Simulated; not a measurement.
# Calculated records

## The 1T-CoClI monolayer between two gates

The cell holds 3 atoms: 1 I, 1 Co and 1 Cl. Cell: a = 3.550 Å, b = 3.550 Å, c = 35.108 Å, α = 90.0°, β = 90.0°, γ = 120.0°. Vacuum lies along c.

```yaml
method: plane-wave DFT, LDA, built-in PAW (and 1 further level or step)
program: unnamed code
settings_of_one_run: cutoff 420 eV, 48×48×1 k-mesh, Fermi-Dirac occupations, smearing width 0.02585 eV, collinear spin, 1 layers, stack 1T-CoClI monolayer, gates two, alike, added electrons 0, PAW set soft 2, distance from the layer to a gate 6 Å, starting moments 0.02 0.82 0.06 μB
cost: 8 runs, 20 min in all on 8 threads of Arm Neoverse V2, shared host (the runs of this entry)
notes: The run is spin-polarised, with a total moment of 1.00 μB a cell (absolute 1.04). The program’s warnings: xc potential rough in thin density. Spin-orbit coupling is left out, which matters for the bands of elements this heavy.
gap_with_uncharged_gates: none
gate_voltage_at_15x1e13_holes_per_cm2: -6.79 V
gate_voltage_at_15x1e13_electrons_per_cm2: +6.50 V
total_capacitance_near_11p5x1e13_holes_per_cm2: 3.51 µF/cm²
```

Putting 15×10¹³ holes per cm² on the layer takes -6.79 V on the gates; how far the Fermi level moves against the bands is taken for single layers without spin and with an even electron count alone. Plates 6 Å apart on both sides would give 2.95 µF/cm² in vacuum; the computed total runs from 3.5 to 3.76 µF/cm². A value over that of the plates means that the screening charge has its centre outside the outer atoms; a low density of states works the other way.

[Logs are printed without paths, hosts, clocks, repeated set-up lines and the standing remarks that a program may print on its own settings, such as how far it seeks lower states.]

[Hosts, paths, dates, database ids (printed as entryN), source tags and the programs' standing remarks are cut or masked in the printed files.]

[Maps of the electrostatic potential energy from the program leave out the sawtooth potential of an applied field or a dipole correction, so their vacuum need not be flat; planar profiles and work functions include it.]
